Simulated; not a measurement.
# Calculated records

### Al3GaAs4 (Ga on 25 % of the Al sites, one arrangement): unfolded bands

The structure is orthorhombic, space group Amm2 (No. 38). The conventional cell has a = 4.002 Å, b = 8.003 Å, c = 11.318 Å, α = 90.00°, β = 90.00°, γ = 90.00°. Nearest to Ga lie 4 As at 2.45 Å. Al has 4 As at 2.45 Å nearest. Nearest to As lie 2 Ga at 2.45 Å and 2 Al at 2.45 Å. Nearest to As lie 1 Ga at 2.45 Å and 3 Al at 2.45 Å. Nearest to As lie 4 Al at 2.45 Å. It derives from AlAs. Farther neighbours are not listed.

```
method                                                                                                  : DFT, LDA, plane-wave PAW, scalar-relativistic; PAW set soft_1
program                                                                                                 : unnamed code
settings of one run                                                                                     : cutoff 420 eV, 4×4×4 k-mesh, Fermi-Dirac occupations, smearing width 0.02 eV, photon energies (21.2, 150, 1486.7, 5414.7, 9251.7) eV, gaussian fwhm 0.45 eV, lorentzian fwhm at zero 0.05 eV, sample temperature 300 K, light unpolarised, analyser angle 45 deg from the beam (unpolarised) or the polarisation (linear), emission gaussian fwhm 0.3 eV, DOS method Gaussian, spectral half width 0.05 eV, supercell matrix ([2, 0, 0], [0, 2, 0], [0, 0, 2]), primitive lattice ([0.0, 2.8295, 2.8295], [2.8295, 0.0, 2.8295], [2.8295, 2.8295, 0.0]) Å, paw, PAW set soft 1
cost                                                                                                    : 2 runs, 76 s in all on 4 threads of Arm Neoverse V2, shared host (the runs of this entry)
notes                                                                                                   : The structure was built from a prototype and need not be the compound’s stable phase. At 1486.7 eV the valence spectrum has its highest listed peaks within 13 eV at 1.9 eV (As 4p), 2.8 eV (As 4p), 5.2 eV (As 4p) and 10.4 eV (As 4s), and the deeper Ga 3d line at 14.6 eV is higher still (without the spin–orbit splitting that a measurement shows). Semilocal Kohn–Sham gaps are too small.
least gap of the main run, on its meshes and path                                                       : 1.01 eV
valence top among the solved points                                                                     : 0.00 eV, weight 0.98 at (0.00, 0.00, 0.00) of the small cell's zone
conduction bottom among the solved points                                                               : 1.01 eV, weight 0.40 at (0.00, 0.00, 0.00) of the small cell's zone
weight of the stored levels near the edges (6 eV each way at most) held by levels of under half a state : 19 %, in 4.4 levels a point
strongest listed peak within 13 eV of the zero, at 1486.7 eV                                            : 10.4 eV binding, mostly As 4s
strongest listed peak within 13 eV of the zero, at 21.2 eV                                              : 1.9 eV binding, mostly As 4p
```

In Al3GaAs4 (Ga on 25 % of the Al sites, one arrangement), 67 % of the unfolded weight of the stored levels near the edges (6 eV each way at most) lies in levels of weight 0.8 or more, which follow one band of the small cell, and 19 % in levels under 0.5; close or degenerate levels can share a band's weight without a visible splitting, and the cell has a gap of 1.01 eV. At 21.2 eV the valence spectrum has its highest listed peaks within 10.8 eV at 1.9 eV (As 4p), 2.7 eV (As 4p) and 5.2 eV (As 4p).

[Logs are printed without paths, hosts, clocks, repeated set-up lines and the standing remarks that a program may print on its own settings, such as how far it seeks lower states.]

[Hosts, paths, dates, database ids (printed as entryN), source tags and the programs' standing remarks are cut or masked in the printed files.]

[Maps of the electrostatic potential energy from the program leave out the sawtooth potential of an applied field or a dipole correction, so their vacuum need not be flat; work functions include it.]
